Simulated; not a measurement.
# YbP (Fm-3m): electron–phonon coupling and resistivity, part 2 of 3

Aim: how strongly do electrons couple to phonons in YbP (Fm-3m), and what resistivity does that give?

DFT PBEsol, scalar-relativistic, plane waves, PAW; PAW set soft_1.

So far. Step 2 (Relaxing cell and atoms): The largest force is now zero by symmetry and the largest stress component 0.023 GPa, small enough for phonons. The relaxed cell has a = 5.516 Å (conventional setting).

### 3. Phonons: q 2×2×2, k 6×6×6

Couplings are defined for a stable lattice alone, so phonons come first.

The input, input.yaml:

```yaml
crystal:
  lattice:
    - [0.0, 2.7582091876, 2.7582091876]
    - [2.7582091876, 0.0, 2.7582091876]
    - [2.7582091876, 2.7582091876, 0.0]
  atoms:
    - { symbol: Yb, position: [0.5, 0.5, 0.5] }
    - { symbol: P, position: [0.0, 0.0, 0.0] }
kpoints:
  mp_grid: { grid: [6, 6, 6] }
hamiltonian:
  xc: pbesol
  pseudopotentials: { kind: paw, paw: { folder: soft_1 }, xc_functional: pbe }
scf:
  occupations: { method: methfessel_paxton, width: 0.2 }
output:
  eigenvalues: true
phonons:
  method: dfpt
  qmesh: [2, 2, 2]
  temperatures: { t_max: 1000, t_step: 50 }
  qpath:
    path:
      - [[0.0, 0.0, 0.0], [0.5, 0.0, 0.5], [0.625, 0.25, 0.625]]
      - [[0.375, 0.375, 0.75], [0.0, 0.0, 0.0], [0.5, 0.5, 0.5], [0.5, 0.25, 0.75], [0.5, 0.0, 0.5]]
    npoints: 10
```

Command:

```
dft run input.yaml --threads 4 --pin off --max-ram 12288MiB --backend cpu --events-out ev --progress --plain --runs-dir out
```

Numbers of over 12 decimals in the logs are rounded to 6 here.

The program printed:

```text
[...]
Crystal: 2 atoms, lattice volume = 41.967 Å³
Basis set: ecut = 420 eV, 869 PW (Γ), exchange–correlation on 54×54×54 points (8 copies of the dense FFT grid, shifted against one another)
Bands: 19, of which v1, the nominal top of the filled ones, is band 15 counted from 1 (14 counted from 0)
Symmetry: 48 space group operations
k-points: 16 of 216
[...]
SCF iter   1: F=—  HF=-14420.328238 eV  |F-HF|=—  |Δ(HF+E_count)|=         —  Δρ=1.61e-1  dr2=9.76e0  ethr=3.10e-3  ⟨swp⟩=6.8  Hψ=1826  notcnv=0
[...]
SCF iter  14: F=-14419.303771 eV  HF=-14419.303771 eV  |F-HF|=3.64e-12  |Δ(HF+E_count)|=  7.28e-12  S|Δr|=    0.00e0  Δρ=3.64e-8  dr2=4.06e-13  ethr=1.00e-12  ⟨swp⟩=8.1  Hψ=1869  notcnv=0
SCF 1 converged in 14 iterations: F = -14419.303771 eV  dr2 = 4.06e-13
[...]
phonons: the bands overlap, so this run is a metal and interpolates without the dipole-dipole term. If the crystal is really an insulator or semiconductor, its LO-TO splitting is missing
NSCF: frozen V_eff on 16 k-points
[...]
DFPT response loops at q = (0, 0, 0) (fractional): preconditioner auto → Kerker (q_TF=auto, 2.565 Å⁻¹) (partly filled bands, converged f_vac=0.000); β = 1.00, the filter's whole step (`scf.mixing.beta` (0.50) is not read by the response loops under this deck's `scf.mixing.preconditioner`; to damp them name `kerker` or `kerker_dos`, under which they read `scf.mixing.beta`, and type it under 1.00, their step now; both keys bind the ground state too); Broyden in place of MSR1
[...]
SCF converged after 14 iterations
Stability not checked: this state was not tested for a lower state beside it, because cold or Methfessel-Paxton smearing, or corrected tetrahedra, fill the levels in a way that the test cannot read (fill_not_monotonic; see scf.lower_state_search)
Free energy (F): -14419.303771 eV
[...]
Internal energy: -14419.405692 eV  (E = F + TS)
E sigma→0 (E₀):  -14419.329251 eV
Entropy (-TS):   0.101921 eV (50.961 meV/atom)
Fermi energy:    11.413396 eV
[...]
--- Band table (eV; the first three rows and the last of 16) ---
  k-point 0: bands = [... 11 lower, 11.1964, 12.9489, 12.9489, 12.9489, 14.1558, 14.1558, 14.1558, 15.1289]
  k-point 1: bands = [... 11 lower, 11.1972, 11.5768, 11.9500, 11.9500, 14.6644, 14.7827, 14.7827, 16.6951]
  k-point 2: bands = [... 11 lower, 11.1988, 11.2277, 11.2331, 11.2331, 15.3044, 16.2387, 16.2387, 19.2705]
  k-point 15: bands = [... 11 lower, 11.1313, 11.1538, 11.2356, 11.3469, 14.2154, 16.3251, 17.3013, 18.4465]
--- Phonons (Γ-DFPT): 2 representative perturbations + reference (Σ response iterations 6) ---
  ASR residual: 1.275e-5 → 0.000e0 eV/Å²; symmetrization residual: 5.716e-6 eV/Å²
  ASR residual per site (eV/Å²): 1.27e-5 7.87e-6
  Γ frequencies (cm⁻¹): 0.00 0.00 0.00 253.39 253.39 253.39
--- Phonons (arbitrary-q DFPT): 3 irreducible q on the 2×2×2 mesh ---
  q = [0.0000, 0.0000, 0.0000] (star 1, of the zone-centre solve; hermiticity 1.84e-6, symmetrization 2.92e-12): -0.00 -0.00 -0.00 253.39 253.39 253.39
  q = [0.0000, 0.0000, -0.5000] (star 4, 2 solved perturbations on 68 of 216 k-point pairs; hermiticity 2.38e-13, symmetrization 8.09e-13): 105.98 105.98 133.21 233.03 233.03 251.37
  q = [0.0000, -0.5000, -0.5000] (star 3, 4 solved perturbations in 152 linear systems a pass and spin channel, the states on 46 of 216 k-point pairs; hermiticity 1.53e-6, symmetrization 3.53e-12): 77.02 77.02 106.60 257.00 257.00 271.12
  sum rule: each row above includes the acoustic sum rule's correction from the zone centre's row sums; it moved no ω² by more than (0.26 cm⁻¹)²
  mesh force constants: q→R imaginary residual 3.74e-17; ASR residual 1.275e-5 → 0.000e0 eV/Å²; symmetrization residual 4.441e-15 eV/Å²
  interpolated dispersion: 62 rows × 6 modes
  density of states and harmonic sums: on the 20×20×20 q-mesh, interpolated from the force constants of a 2×2×2 supercell (no non-analytic term)
  largest difference from the sums on the solved wave vectors: F 8.57e-2 eV, S 1.18e-4 and C_V 3.23e-5 eV/K
  zero-point energy: 0.064120 eV/cell   skipped modes (ω ≤ 0): 3   left out of the sums: 6.25e-5 of the cell's modes: C_V's classical limit lies that fraction below 3 k_B per atom; for a crystal, a wire or a layer, F and S can be off by more, and a phonons.interpolated_qmesh denser along its periods is the remedy for the sampling
```

Run time: 12 s. Hardware: 4 threads of Arm Neoverse V1, shared host; peak memory 0.59 GiB.

Numbers from this step:

* zero point energy: 0.06412 eV/cell
* share of imaginary modes in the plain interpolation between solved wavevectors: 0
* highest frequency, solved or plainly interpolated: 271.1 cm⁻¹
* Debye temperature (second moment): 352 K

Solved on the 2×2×2 mesh alone; all other wavevectors are interpolated. Phonon branches along the path, in cm⁻¹:

```tsv
point	branch 1	branch 2	branch 3	branch 4	branch 5	branch 6
Γ	0	0	0	253	253	253
halfway	56	56	112	247	253	253
X	77	77	107	257	257	271
halfway	82	86	105	254	256	270
U	93	100	104	248	253	265
jump to K	93	100	104	248	253	265
halfway	62	91	110	238	249	253
Γ	0	0	0	253	253	253
halfway	72	72	92	244	244	253
L	106	106	133	233	233	251
halfway	100	101	121	238	249	256
W	94	94	113	242	262	262
halfway	83	96	103	250	258	268
X	77	77	107	257	257	271
```

The phonon branches as a text plot (rows in cm⁻¹):

```
    265 |         **********                             ********
    254 |************************************************   *****
    243 |   ****          **********       ****     **********
    232 |                    ***               *******
    220 |
    209 |
    198 |
    186 |
    175 |
    164 |
    152 |
    141 |
    130 |                                      *******
    119 |       **         *****              *       *****
    107 |      *  ******* * *** *            *  ******     ******
     96 |    **         ****   ***          * **     *********
     85 |   *          **   ***              *              ****
     73 |        ******        * ***       **                  **
     62 |  *    *               * **      **
     51 |    ***                 *  *     *
     40 |   *                     ***    *
     28 | **                        **   *
     17 | *                          *  *
      6 |*                            **
         Γ           X  U|K            Γ         L        W     X
```

Lowest modes at the softest wavevector of the mesh. The modes at q = (0.000, 0.500, 0.500) (shares of kinetic energy by element, %):

```tsv
mode	frequency (cm⁻¹)	Yb %	P %
1	77.0	89	11
2	77.0	89	11
3	106.6	93	7
4	257.0	11	89
5	257.0	11	89
6	271.1	7	93
```

Displacements in mode 2 (77.0 cm⁻¹), the largest set to 1, in the home cell:
```
Yb1  0.00 -1.00 -0.79
P2   0.00  0.83  0.65
```

Displacements in mode 6 (271.1 cm⁻¹), the largest set to 1, in the home cell:
```
Yb1 -0.11  0.00  0.00
P2   1.00  0.00  0.00
```

Among the solved wavevectors the lowest mode, translations apart, is 77 cm⁻¹, so these are real on this k mesh.

### 4. Electron–phonon run: q 2×2×2, k 6×6×6, scattering 8×8×8

The cheapest meshes give a first estimate and the cost of a run.

input.yaml, as its differences from that of step 3:

```diff
@@ -26 +26,6 @@
     npoints: 10
+  electrical_resistivity:
+    mesh: [8, 8, 8]
+    temperatures: [20.0, 50.0, 77.0, 100.0, 150.0, 200.0, 300.0, 400.0, 600.0, 800.0]
+  superconductivity: { mesh: [8, 8, 8], eliashberg_equations: false }
+  electron_occupations: "off"
```

The program printed:

```text
[...]
Crystal: 2 atoms, lattice volume = 41.967 Å³
Basis set: ecut = 420 eV, 869 PW (Γ), exchange–correlation on 54×54×54 points (8 copies of the dense FFT grid, shifted against one another)
Bands: 19, of which v1, the nominal top of the filled ones, is band 15 counted from 1 (14 counted from 0)
Symmetry: 48 space group operations
k-points: 16 of 216
[...]
SCF iter   1: F=—  HF=-14420.328238 eV  |F-HF|=—  |Δ(HF+E_count)|=         —  Δρ=1.61e-1  dr2=9.76e0  ethr=3.10e-3  ⟨swp⟩=6.8  Hψ=1826  notcnv=0
[...]
SCF iter  14: F=-14419.303771 eV  HF=-14419.303771 eV  |F-HF|=3.64e-12  |Δ(HF+E_count)|=  7.28e-12  S|Δr|=    0.00e0  Δρ=3.64e-8  dr2=4.06e-13  ethr=1.00e-12  ⟨swp⟩=8.1  Hψ=1869  notcnv=0
SCF 1 converged in 14 iterations: F = -14419.303771 eV  dr2 = 4.06e-13
[...]
SCF iter   1: F=—  HF=-14420.328238 eV  |F-HF|=—  |Δ(HF+E_count)|=         —  Δρ=1.61e-1  dr2=9.76e0  ethr=3.10e-3  ⟨swp⟩=6.8  Hψ=1826  notcnv=0
[...]
SCF iter  14: F=-14419.303771 eV  HF=-14419.303771 eV  |F-HF|=7.28e-12  |Δ(HF+E_count)|=  7.28e-12  S|Δr|=    0.00e0  Δρ=3.64e-8  dr2=4.08e-13  ethr=1.00e-12  ⟨swp⟩=4.1  Hψ=973  notcnv=0
SCF 2 converged in 14 iterations: F = -14419.303771 eV  dr2 = 4.08e-13
[...]
SCF converged after 14 iterations
[...]
Free energy (F): -14419.303771 eV
[...]
Internal energy: -14419.405692 eV  (E = F + TS)
E sigma→0 (E₀):  -14419.329251 eV
Entropy (-TS):   0.101921 eV (50.961 meV/atom)
Fermi energy:    11.413396 eV
[...]
--- Band table (eV; the first three rows and the last of 16) ---
  k-point 0: bands = [... 11 lower, 11.1964, 12.9489, 12.9489, 12.9489, 14.1558, 14.1558, 14.1558, 15.1289]
  k-point 1: bands = [... 11 lower, 11.1972, 11.5768, 11.9500, 11.9500, 14.6644, 14.7827, 14.7827, 16.6951]
  k-point 2: bands = [... 11 lower, 11.1988, 11.2277, 11.2331, 11.2331, 15.3044, 16.2387, 16.2387, 19.2705]
  k-point 15: bands = [... 11 lower, 11.1313, 11.1538, 11.2356, 11.3469, 14.2154, 16.3251, 17.3013, 18.4465]
[...]
ASR residual: 1.302e-5 → 0.000e0 eV/Å²; symmetrization residual: 2.107e-9 eV/Å²
  ASR residual per site (eV/Å²): 1.30e-5 8.97e-6
  Γ frequencies (cm⁻¹): 0.00 0.00 0.00 253.39 253.39 253.39
--- Phonons (arbitrary-q DFPT): 3 irreducible q on the 2×2×2 mesh ---
[...]
interpolated dispersion: 62 rows × 6 modes
[...]
--- Electrical resistivity: potentials and phonons of a 2×2×2 supercell ---
  scattering by harmonic phonons alone, with no dipole-dipole term; scattering by other electrons, impurities, surfaces and spin disorder is left out, and so is spin–orbit coupling
  the resistivity is that of a variational response, whose dependence on the energy is improved iteratively
  at the Fermi level of each mesh (of a tensor a third of its trace):
           mesh   spin    states/(eV spin)  plasma energy (eV)         λ      λ_tr    ħω_log (meV)
          8×8×8                     1.6107              3.7630    0.1097    0.1430          19.716
          4×4×4                     1.3636              2.8061    0.1107    0.1525          21.161
  resistivity on the deck's mesh, µΩ·cm:
     T (K)       trace/3  mesh converged            xx            yy            zz    lowest order   relaxation time
     20.00     1.3952e-2              no     1.3952e-2     1.3952e-2     1.3952e-2       2.4326e-2         2.0962e-2
     50.00     3.5211e-1              no     3.5211e-1     3.5211e-1     3.5211e-1       4.7597e-1         3.9162e-1
     77.00      1.0336e0              no      1.0336e0      1.0336e0      1.0336e0        1.3276e0          1.0718e0
    100.00      1.8338e0              no      1.8338e0      1.8338e0      1.8338e0        2.2816e0          1.8560e0
    150.00      3.8568e0              no      3.8568e0      3.8568e0      3.8568e0        4.5884e0          3.8277e0
    200.00      5.9129e0              no      5.9129e0      5.9129e0      5.9129e0        6.9188e0          5.8343e0
    300.00      9.8901e0              no      9.8901e0      9.8901e0      9.8901e0        1.1478e1          9.7270e0
    400.00      1.3809e1              no      1.3809e1      1.3809e1      1.3809e1        1.5998e1          1.3567e1
    600.00      2.1864e1              no      2.1864e1      2.1864e1      2.1864e1        2.5259e1          2.1440e1
    800.00      3.0491e1              no      3.0491e1      3.0491e1      3.0491e1        3.5127e1          2.9844e1
  mean free path at 20 K (of a tensor a third of its trace): 8235 nm by what each carries, 7205 by the Fermi surface alone
  Hall coefficient in a weak field at 20 K (a third of the trace): 2.251e-10 m³/C (how far it moves between the two finest meshes is not known); by each state's relaxation time: 2.421e-10 m³/C; by a constant relaxation time: 2.127e-10 m³/C
[...]
the resistivity times a path that all electrons share, by the Fermi surface of the deck's mesh alone (a third of the trace): 1.005e-15 Ω·m²
  not converged in the mesh (λ_tr; the resistivity at 20 K by 31.54 %; the resistivity at 50 K by 52.29 %; the resistivity at 77 K by 57.77 %; the resistivity at 100 K by 61.78 %; the resistivity at 150 K by 66.17 %; the resistivity at 200 K by 67.27 %; the resistivity at 300 K by 66.67 %; the resistivity at 400 K by 65.22 %; the resistivity at 600 K by 63.13 %; the resistivity at 800 K by 63.79 %): between neighbour [...]
  vibrations of 8 cells: unjudged by the run; compare a larger repeat
  the changes of the potential over all sites missed a rigid shift's by 0.00 % (the site terms' by 0.01 %)
  between the force constants' wavevectors the phonons are obtained by Fourier interpolation alone: phonons.electron_occupations is off
--- Superconductivity: potentials and phonons of a 2×2×2 supercell ---
  pairing by harmonic phonons, in the closed forms alone; spin fluctuations are left out, and so is spin–orbit coupling
           mesh         λ    ħω_log (meV)  μ* declared at (meV)
          8×8×8    0.1097          19.716               24.577
          4×4×4    0.1107          21.161               25.400
  λ by the species' shares of the modes' patterns: Yb 0.0471, P 0.0626
  transition temperature on the deck's mesh (K), isotropic and anisotropic, restricted to the Fermi surface (FSR) and over the full bandwidth (FBW), and the last with the density of states resolved in a narrower window:
        μ*   McMillan   Allen–Dynes      iso. FSR      iso. FBW    aniso. FSR    aniso. FBW  narrow window
      0.08      0.000         0.000             -             -             -             -              -
      0.10      0.000         0.000             -             -             -             -              -
      0.12          -             -             -             -             -             -              -
      0.13          -             -             -             -             -             -              -
      0.14          -             -             -             -             -             -              -
      0.16          -             -             -             -             -             -              -
      0.20          -             -             -             -             -             -              -
  not judged without the Eliashberg equations: between neighbouring meshes, the two finest first, λ moves by 0.96 %
  vibrations of 8 cells: unjudged by the run; compare a larger repeat
[...]
```

It took 51 s on 4 threads; peak memory 0.78 GiB.

Numbers from this step:

```yaml
resistivity_at_300_k: 9.89 μΩ cm
coupling_constant_lambda: 0.1097
density_of_states_at_the_fermi_level: 1.611 states/eV a spin and cell
log_mean_phonon_energy_omega_log: 19.72 meV
transport_coupling_constant_lambda_tr: 0.143, 0.143, 0.143 (xx, yy, zz)
drude_plasma_energy: 3.763, 3.763, 3.763 eV (xx, yy, zz)
resistivity_times_mean_free_path: 10.05, 10.05, 10.05 × 10⁻¹⁶ Ω m² (xx, yy, zz)
second_moment_phonon_energy_omega: 24.58 meV
coupling_lambda_by_branch: 0.0177, 0.0149, 0.0142, 0.0258, 0.0203, 0.0168 (branches by rank of frequency)
```

The Eliashberg function α²F has structure finer than the step of the table below, so its rows give means over 1 meV, whole bins alone (the curve runs from 0.131 to 33.5 meV). Peaks (meV: height): α²F 31.4: 0.618; α²F tr 31.4: 0.927.

Table of Eliashberg function α²F by phonon energy; means over each step:

```tsv
phonon energy (meV)	α²F	α²F tr
2	4.0e-5	0
3	2.1e-4	9.8e-5
4	9.9e-4	4.7e-4
5	0.00280	0.00162
6	0.00368	0.00267
7	0.00574	0.00504
8	0.00788	0.00740
9	0.0145	0.0132
10	0.0277	0.0242
11	0.0405	0.0412
12	0.0446	0.0554
13	0.0346	0.0459
14	0.0413	0.0582
15	0.0353	0.0623
16	0.00563	0.0111
17	1.8e-5	4.4e-5
18	0	0
19	0	0
20	0	0
21	0	0
22	0	0
23	0	0
24	0	0
25	0	0
26	0	0
27	0	0
28	0	0
29	0.0589	0.0930
30	0.282	0.410
31	0.380	0.518
32	0.217	0.301
```

Resistivity, by row:

```tsv
T (K)	ρ_xx (μΩ cm)	ρ_yy	ρ_zz	ρ by Ziman's lowest order, mean	ρ by relaxation times, mean	within 2 % of the coarser mesh
20	0.01395	0.01395	0.01395	0.02433	0.02096	no
50	0.3521	0.3521	0.3521	0.476	0.3916	no
77	1.034	1.034	1.034	1.328	1.072	no
100	1.834	1.834	1.834	2.282	1.856	no
150	3.857	3.857	3.857	4.588	3.828	no
200	5.913	5.913	5.913	6.919	5.834	no
300	9.89	9.89	9.89	11.48	9.727	no
400	13.81	13.81	13.81	16	13.57	no
600	21.86	21.86	21.86	25.26	21.44	no
800	30.49	30.49	30.49	35.13	29.84	no
```

Some states were left unconverged by the eigensolver. By its own test the run is not converged in the mesh. λ = 0.110 and 9.89 μΩ cm at 300 K. The run's own test puts 67 % between its two finest meshes on the component of the resistivity at 300 K that moves most, so it is not converged.

### 5. Electron–phonon run: q 2×2×2, k 8×8×8, scattering 12×12×12

The next rung changes the k mesh of the density and its response; the scattering mesh, which samples the Fermi surface.

input.yaml, as its differences from that of step 4:

```diff
@@ -9,3 +9,3 @@
 kpoints:
-  mp_grid: { grid: [6, 6, 6] }
+  mp_grid: { grid: [8, 8, 8] }
 hamiltonian:
@@ -27,5 +27,4 @@
   electrical_resistivity:
-    mesh: [8, 8, 8]
+    mesh: [12, 12, 12]
     temperatures: [20.0, 50.0, 77.0, 100.0, 150.0, 200.0, 300.0, 400.0, 600.0, 800.0]
-  superconductivity: { mesh: [8, 8, 8], eliashberg_equations: false }
-  electron_occupations: "off"
+  superconductivity: { mesh: [12, 12, 12] }
```

The program printed:

```text
[...]
Crystal: 2 atoms, lattice volume = 41.967 Å³
Basis set: ecut = 420 eV, 869 PW (Γ), exchange–correlation on 54×54×54 points (8 copies of the dense FFT grid, shifted against one another)
Bands: 19, of which v1, the nominal top of the filled ones, is band 15 counted from 1 (14 counted from 0)
Symmetry: 48 space group operations
k-points: 29 of 512
[...]
not converged in the mesh (λ): between neighbouring meshes, the two finest first, λ moves by 19.59 % and 5.15 % and the anisotropic transition temperature over the full bandwidth at μ* = 0.13 by nothing (neither mesh has one) and nothing (neither mesh has one); converged means that the two finest part by at most 2.00 % and 5.00 %
  vibrations of 8 cells: unjudged by the run; compare a larger repeat
[...]
[key lines of the parts left out:]
SCF converged after 13 iterations
Free energy (F): -14419.294654 eV
Fermi energy:    11.387470 eV
```

Run time: 1.7 min. Hardware: 4 threads; peak memory 1.8 GiB.

This step gave:

```yaml
zero_point_energy: 0.06372 eV/cell
highest_frequency_solved_or_plainly_interpolated: 268.9 cm⁻¹
debye_temperature_second_moment: 350 K
resistivity_at_300_k: 9.647 μΩ cm
coupling_constant_lambda: 0.1449
density_of_states_at_the_fermi_level: 1.608 states/eV a spin and cell
log_mean_phonon_energy_omega_log: 20.25 meV
transport_coupling_constant_lambda_tr: 0.1715, 0.1715, 0.1715 (xx, yy, zz)
drude_plasma_energy: 4.222, 4.222, 4.222 eV (xx, yy, zz)
resistivity_times_mean_free_path: 8.606, 8.606, 8.606 × 10⁻¹⁶ Ω m² (xx, yy, zz)
second_moment_phonon_energy_omega: 24.97 meV
coupling_lambda_by_branch: 0.0217, 0.0185, 0.0166, 0.0379, 0.0281, 0.0221 (branches by rank of frequency)
```

By its own test the run is not converged in the mesh. λ = 0.145 and 9.65 μΩ cm at 300 K, against 0.110 and 9.89 in the run with q 2×2×2, k 6×6×6, scattering 8×8×8 (+32.1 % and -2.5 %). N(E_F) moves by -0.2 % and the coupling-weighted phonon energy by +1.6 %; λ goes as N/ω², which would give -3.3 % if the matrix elements stayed. The run's own test puts 18 % between its two finest meshes on the component of the resistivity at 300 K that moves most, more than that change. By the run's own test λ moves by 20 % between its two finest scattering meshes.

(Part 2 of 3 ends here.)

[Logs are printed without paths, hosts, clocks, repeated set-up lines and the standing remarks that a program may print on its own settings, such as how far it seeks lower states.]

[Hosts, paths, dates, database ids (printed as entryN), source tags and the programs' standing remarks are cut or masked in the printed files.]
